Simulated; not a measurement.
# Al(111) / 5.0 Å / 5 layers Pd(111) / 4.5 Å / Al(111): current against voltage, part 2 of 2

Aim: the current through Al(111) / 5.0 Å / 5 layers Pd(111) / 4.5 Å / Al(111) against voltage, with the density solved under bias.

unnamed code; plane-wave DFT, PBE, PAW files; density and current solved under bias between two reservoirs (Landauer), atoms on ideal sites; PAW set soft_1.

So far. Step 2 (With a voltage probe of 25 meV): The biased cycles converged, and the potential of a lead differs from one period to the next by at most 14 meV, within some hundredths of an eV as wanted.

### 3. Coherent transport alone

The probe is taken away, which leaves coherent transport: elastic scattering and the film's resonances stay, the loss of phase and energy in the film goes, and states bound in the film are filled by rule, by the side they lie on.

File input.yaml:

```yaml
crystal:
  lattice:
    - [2.862347037, 0.0, 0.0]
    - [-1.4311735185, 2.4788652485, 0.0]
    - [0.0, 0.0, 78.5367445709]
  atoms:
    - { symbol: Al, position: [0.0, 0.0, 0.0891302541] }
    - { symbol: Al, position: [0.3333333333, 0.6666666667, 0.1188882557] }
    - { symbol: Al, position: [0.6666666667, 0.3333333333, 0.1486462573] }
    - { symbol: Al, position: [0.0, 0.0, 0.1784042588] }
    - { symbol: Al, position: [0.3333333333, 0.6666666667, 0.2081622604] }
    - { symbol: Al, position: [0.6666666667, 0.3333333333, 0.237920262] }
    - { symbol: Al, position: [0.0, 0.0, 0.2676782636] }
    - { symbol: Al, position: [0.3333333333, 0.6666666667, 0.2974362652] }
    - { symbol: Al, position: [0.6666666667, 0.3333333333, 0.3271942668] }
    - { symbol: Al, position: [0.0, 0.0, 0.3569522683] }
    - { symbol: Al, position: [0.3333333333, 0.6666666667, 0.3867102699] }
    - { symbol: Pd, position: [0.6666666667, 0.3333333333, 0.4503747371] }
    - { symbol: Pd, position: [0.0, 0.0, 0.4767789802] }
    - { symbol: Pd, position: [0.3333333333, 0.6666666667, 0.5031832234] }
    - { symbol: Pd, position: [0.6666666667, 0.3333333333, 0.5295874665] }
    - { symbol: Pd, position: [0.0, 0.0, 0.5559917096] }
    - { symbol: Al, position: [0.0, 0.0, 0.6132897301] }
    - { symbol: Al, position: [0.3333333333, 0.6666666667, 0.6430477317] }
    - { symbol: Al, position: [0.6666666667, 0.3333333333, 0.6728057332] }
    - { symbol: Al, position: [0.0, 0.0, 0.7025637348] }
    - { symbol: Al, position: [0.3333333333, 0.6666666667, 0.7323217364] }
    - { symbol: Al, position: [0.6666666667, 0.3333333333, 0.762079738] }
    - { symbol: Al, position: [0.0, 0.0, 0.7918377396] }
    - { symbol: Al, position: [0.3333333333, 0.6666666667, 0.8215957412] }
    - { symbol: Al, position: [0.6666666667, 0.3333333333, 0.8513537427] }
    - { symbol: Al, position: [0.0, 0.0, 0.8811117443] }
    - { symbol: Al, position: [0.3333333333, 0.6666666667, 0.9108697459] }
kpoints:
  mp_grid: { grid: [8, 8, 1] }
hamiltonian:
  xc: pbe
  pseudopotentials: { kind: paw, paw: { folder: soft_1 } }
scf:
  occupations: { method: fermi_dirac, width: 0.1 }
  max_iter: 80
output:
  current_voltage:
    leads: [[4, 5], [20, 21]]
    bias: [0.5]
    kmesh: [14, 14]
    de: 0.036
    electrode_ends: [10, 16]
  write_potential: true
  write_density: true
  volumetric_format: npy
```

Run with:

```
dft run input.yaml --threads 4 --pin off --max-ram 15360MiB --backend cpu --events-out ev --progress --plain --runs-dir out
```

Numbers of over 12 decimals in the logs are rounded to 6 here.

The log of the run:

```text
[...]
Crystal: 27 atoms, lattice volume = 557.247 Å³
Basis set: ecut = 420 eV, 10919 PW (Γ)
Bands: 105, of which v1, the nominal top of the filled ones, is band 78 counted from 1 (77 counted from 0)
Symmetry: 6 space group operations
[...]
k-points: 10 of 64 (time reversal used)
[...]
SCF iter   1: F=—  HF=-46735.520924 eV  |F-HF|=—  |Δ(HF+E_count)|=         —  Δρ=2.27e-1  dr2=3.20e4  ethr=3.10e-3  ⟨swp⟩=13.9  Hψ=6830  notcnv=0  defer=9
[...]
SCF iter  15: F=-46686.887218 eV  HF=-46686.887218 eV  |F-HF|=2.94e-8  |Δ(HF+E_count)|=   1.21e-8  Δρ=1.47e-6  dr2=3.09e-8  ethr=6.41e-11  ⟨swp⟩=11.0  Hψ=2187  notcnv=0
SCF 1 converged in 15 iterations: F = -46686.887218 eV  dr2 = 3.09e-8
[...]
bias +0 V, iteration  1: dr2 2.74e-1 eV, mean Fermi level 6.8479 eV
bias +0 V, iteration  2: dr2 1.67e-2 eV, mean Fermi level 6.8487 eV
bias +0 V, iteration  3: dr2 8.71e-4 eV, mean Fermi level 6.8500 eV
bias +0 V, iteration  4: dr2 4.46e-5 eV, mean Fermi level 6.8499 eV
bias +0 V, iteration  5: dr2 1.65e-5 eV, mean Fermi level 6.8498 eV
bias +0 V, iteration  6: dr2 1.21e-6 eV, mean Fermi level 6.8498 eV
bias +0 V, iteration  7: dr2 1.06e-7 eV, mean Fermi level 6.8498 eV
bias +0 V, iteration  8: dr2 2.53e-8 eV, mean Fermi level 6.8498 eV
bias +0.5 V, iteration  1: dr2 2.13e2 eV, mean Fermi level 6.9586 eV
bias +0.5 V, iteration  2: dr2 1.77e1 eV, mean Fermi level 6.9083 eV
bias +0.5 V, iteration  3: dr2 1.39e-1 eV, mean Fermi level 6.8763 eV
bias +0.5 V, iteration  4: dr2 8.16e-3 eV, mean Fermi level 6.8805 eV
bias +0.5 V, iteration  5: dr2 5.14e-4 eV, mean Fermi level 6.8810 eV
bias +0.5 V, iteration  6: dr2 3.15e-4 eV, mean Fermi level 6.8833 eV
bias +0.5 V, iteration  7: dr2 3.00e-5 eV, mean Fermi level 6.8824 eV
bias +0.5 V, iteration  8: dr2 5.20e-7 eV, mean Fermi level 6.8824 eV
bias +0.5 V, iteration  9: dr2 7.26e-7 eV, mean Fermi level 6.8824 eV
bias +0.5 V, iteration 10: dr2 7.32e-8 eV, mean Fermi level 6.8824 eV
transmission: 120 of 1176 steps passed
transmission: 242 of 1176 steps passed
[...]
transmission: 1176 of 1176 steps passed
[...]
SCF converged after 15 iterations
Free energy (F): -46686.887218 eV
[...]
Internal energy: -46686.259522 eV  (E = F + TS)
E sigma→0 (E₀):  -46686.573370 eV
Entropy (-TS):   -0.627696 eV (-23.248 meV/atom)
Fermi energy:    6.838534 eV
[...]
--- Band table (eV; the first three rows and the last of 10) ---
  k-point 0: bands = [... 74 lower, 6.4639, 6.5110, 6.6043, 6.9246, 6.9246, 7.5253, 7.8154, 8.1469, ... 23 higher]
  k-point 1: bands = [... 74 lower, 6.4942, 6.8236, 6.9109, 6.9599, 7.3081, 8.1093, 8.2268, 8.8618, ... 23 higher]
  k-point 2: bands = [... 74 lower, 6.9352, 7.0399, 7.7630, 7.8040, 8.4944, 8.6387, 8.7576, 9.0626, ... 23 higher]
  k-point 9: bands = [... 74 lower, 6.0233, 6.0548, 6.2183, 6.2201, 6.3101, 6.3107, 6.3608, 6.3856, ... 23 higher]
--- Current–voltage curve ---
[...]
electrodes : end at 30.37 and 48.17 Å
  density    : 147 bands, filled at a thermal energy of 1.000e-1 eV; current at 300 K
[...]
At 0 V the conductance is 3.0729e-6 S, 4.3309e13 S/m².
  At 0.5 V, more electrons lie in bound states, which couple to no lead and are filled by their side, than have moved since 0 V: before a thin film that holds them the field can be low. See output.current_voltage.electrode_ends.
```

It took 2 min on 4 threads of Intel Xeon Platinum 8488C (Sapphire Rapids), shared host; peak memory 2.2 GiB.

This step gave:

| Quantity | Value |
| --- | --- |
| conductance at 0 V | 4.33e13 S/m² |
| conductance at 0 V per cell | 0.03966 G₀ |
| current at 0.5 V | 1.74e-6 A |
| voltage drop at 0.5 V | 0.4871 V |
| I/V at the lowest positive bias, per cell | 0.04490 G₀ |

Cell area 7.095 Å². The current through one cell, I by bias:

| bias (V) | current through one cell, I (μA) |
| --- | --- |
| 0.000 | 0 |
| 0.500 | 1.74 |

Curves for up to five of the biases; the window between the two Fermi levels is ±V/2. The transmission per spin, zone mean by energy, zero at the mean Fermi level; read off at these points:

| energy (eV) | 0 V | 0.5 V |
| --- | --- | --- |
| -0.540 | - | 0.0279 |
| -0.504 | - | 0.0132 |
| -0.432 | - | 0.0457 |
| -0.396 | - | 0.0927 |
| -0.324 | - | 0.0326 |
| -0.288 | 0.0176 | 0.0294 |
| -0.216 | 0.0688 | 0.0341 |
| -0.180 | 0.0692 | 0.0267 |
| -0.144 | 0.0372 | 0.0757 |
| -0.072 | 0.0360 | 0.0259 |
| -0.036 | 0.0582 | 0.0234 |
| 0.000 | 0.0319 | 0.0348 |
| 0.036 | 0.0342 | 0.0690 |
| 0.072 | 0.0688 | 0.0786 |
| 0.144 | 0.0273 | 0.0554 |
| 0.180 | 0.0614 | 0.0469 |
| 0.216 | 0.0513 | 0.0458 |
| 0.252 | 0.0910 | 0.0451 |
| 0.288 | 0.0726 | 0.0424 |
| 0.324 | - | 0.0822 |
| 0.396 | - | 0.0424 |
| 0.432 | - | 0.0399 |
| 0.504 | - | 0.0288 |
| 0.540 | - | 0.0273 |

Table of open channels of the leads at 0 V, zone mean by energy, zero at the Fermi level:

| energy (eV) | channels left | channels right |
| --- | --- | --- |
| -0.288 | 1.20 | 1.20 |
| -0.252 | 1.26 | 1.26 |
| -0.216 | 1.26 | 1.26 |
| -0.180 | 1.26 | 1.26 |
| -0.144 | 1.29 | 1.29 |
| -0.108 | 1.35 | 1.35 |
| -0.072 | 1.35 | 1.35 |
| -0.036 | 1.44 | 1.44 |
| 0.000 | 1.38 | 1.38 |
| 0.036 | 1.38 | 1.38 |
| 0.072 | 1.38 | 1.38 |
| 0.108 | 1.32 | 1.32 |
| 0.144 | 1.35 | 1.35 |
| 0.180 | 1.41 | 1.41 |
| 0.216 | 1.38 | 1.38 |
| 0.252 | 1.44 | 1.44 |
| 0.288 | 1.44 | 1.44 |

The Hartree potential energy less that at 0 V, planar mean, 0.5 V by z:

z (Å), Hartree potential energy less that at 0 V, planar mean, 0.5 V (eV) and a bar from the least value:
```
        0      0.019 ##############
        5      0.258 #############################
       10      0.282 ##############################
       15      0.279 ##############################
       20      0.277 ##############################
       25      0.277 ##############################
       30      0.276 ##############################
       35     -0.169 ###
       40     -0.171 ###
       45     -0.137 #####
       50     -0.211 #
       55     -0.211 #
       60     -0.208 #
       65     -0.220 
       70     -0.214 
       75     -0.152 ####
```

The conductance at 0 V is 4.3e13 S/m², 3.5 % under the 4.5e13 S/m² of the last finished run.

### 4. Outcome

```yaml
conductance_at_0_v_with_the_probe: 4.5e13 S/m²
current_density_at_0p5_v_with_the_probe: 2.47e13 A/m²
voltage_drop_at_0p5_v_with_the_probe: 0.486 V
```

With the voltage probe the junction passes 2.5e13 A/m² at 0.5 V and has a conductance of 4.5e13 S/m² at 0 V. With 0.041 G0 per surface cell the junction is in the tunnelling regime. 97.1 % of the bias falls between the cuts in the two leads at 0.5 V, the rest at the reservoirs. On every other k-point the current with the probe differs by up to 3.1 % (at 0.5 V), a sign, though no proof, that the mesh serves. On every other k-point the current without the probe differs by up to 22 % (at 0.5 V), so the mesh isn't converged. With the voltage probe the current at 0.5 V is 1.01 times that of coherent transport alone, a difference no larger than the currents' own change on the half mesh. Pd(111) is stretched by 4.1 % in plane to fit Al(111), at its own atomic volume.

[Logs are printed without paths, hosts, clocks, repeated set-up lines and the standing remarks that a program may print on its own settings, such as how far it seeks lower states.]

[Hosts, paths, dates, database ids (printed as entryN), source tags and the programs' standing remarks are cut or masked in the printed files.]
